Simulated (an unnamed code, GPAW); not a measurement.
## Pt chain with one Al atom in line: current against bias, fitted and tested on a withheld row

System: Pt chain with one Al atom in line, 16 Pt and 1 Al in the cell. Cell as run: a = 9.000, b = 9.000, c = 40.679 Å, angles 90.0, 90.0, 90.0°, 17 atoms.

Method: unnamed-code plane waves; relaxation of the junction with the lead ends held; GPAW LCAO, PAW setups; Landauer transmission from Green's functions with principal layers (ASE), zero bias (GPAW 26.7.0). Settings shared by all rows: DZP basis, PBE, grid spacing 0.2 Å, smearing width 0.1 eV, energies (-2, 2, 0.025) eV, broadening 0.0001 eV, 1×1×2 SCF mesh, 10 k-points along the leads, period 12 Å, temperature 300 K. The run had no spin polarisation, so a magnetic state, which chains and small molecules with open shells often have, wasn't tested. Spin-orbit coupling is left out, which matters for the heavy atoms here. The currents use the zero-bias T(E) throughout, which holds only while the bias is small against the distance to the nearest feature.

Current through one cell, from the zero-bias transmission. not self-consistent under bias; the bias window is split evenly.

Computed values, one withheld:

| bias (V) | current (μA) |
| --- | --- |
| 0.1 | 7.8 |
| 0.2 | 15.7 |
| 0.5 | ? |
| 1 | 81.6 |
| 1.5 | 124.8 |
| 2 | 160.5 |

Q: What current should the row at bias = 0.5 V hold? Fit a suitable law to the other rows.

**Law.** With a transmission fixed at zero bias and a window split evenly, the current is odd in the bias: the first term is the conductance and the next ones follow the change of the transmission across the window. In symbols, I = c1 V + c3 V³ + c5 V⁵, with current in μA.

**Fit.** Least squares on 5 rows gives c1 = 78.136, c3 = 4.4605 and c5 = -0.98295.

| bias (V) | computed | fit | computed − fit |
| --- | --- | --- | --- |
| 0.1 | 7.8 | 7.82 | -0.02 |
| 0.2 | 15.7 | 15.66 | 0.04 |
| 1 | 81.6 | 81.61 | -0.01 |
| 1.5 | 124.8 | 124.79 | 0.01 |
| 2 | 160.5 | 160.50 | 0.00 |

In this fit the linear term is a conductance of 1.01 G₀ (G₀ = 77.48 μS).

**Prediction.** At bias = 0.5 V the law predicts 39.59 μA. The computed value is 39.6 μA, within one unit of its last digit of the prediction. The row lies between fitted rows, so this is an interpolation. The miss is of the size of the rounding of the printed values.

Cost of the run (GPAW, transmission, PBE, LCAO, AlPt16, 17 atoms, k-mesh 1×1×2, basis dzp, transverse mesh 1×1): 4.6 min of wall time on 1 thread of Arm Neoverse V2, shared host.

[Hosts, paths, dates, database ids (printed as entryN), source tags and the programs' standing remarks are cut or masked in the printed files.]
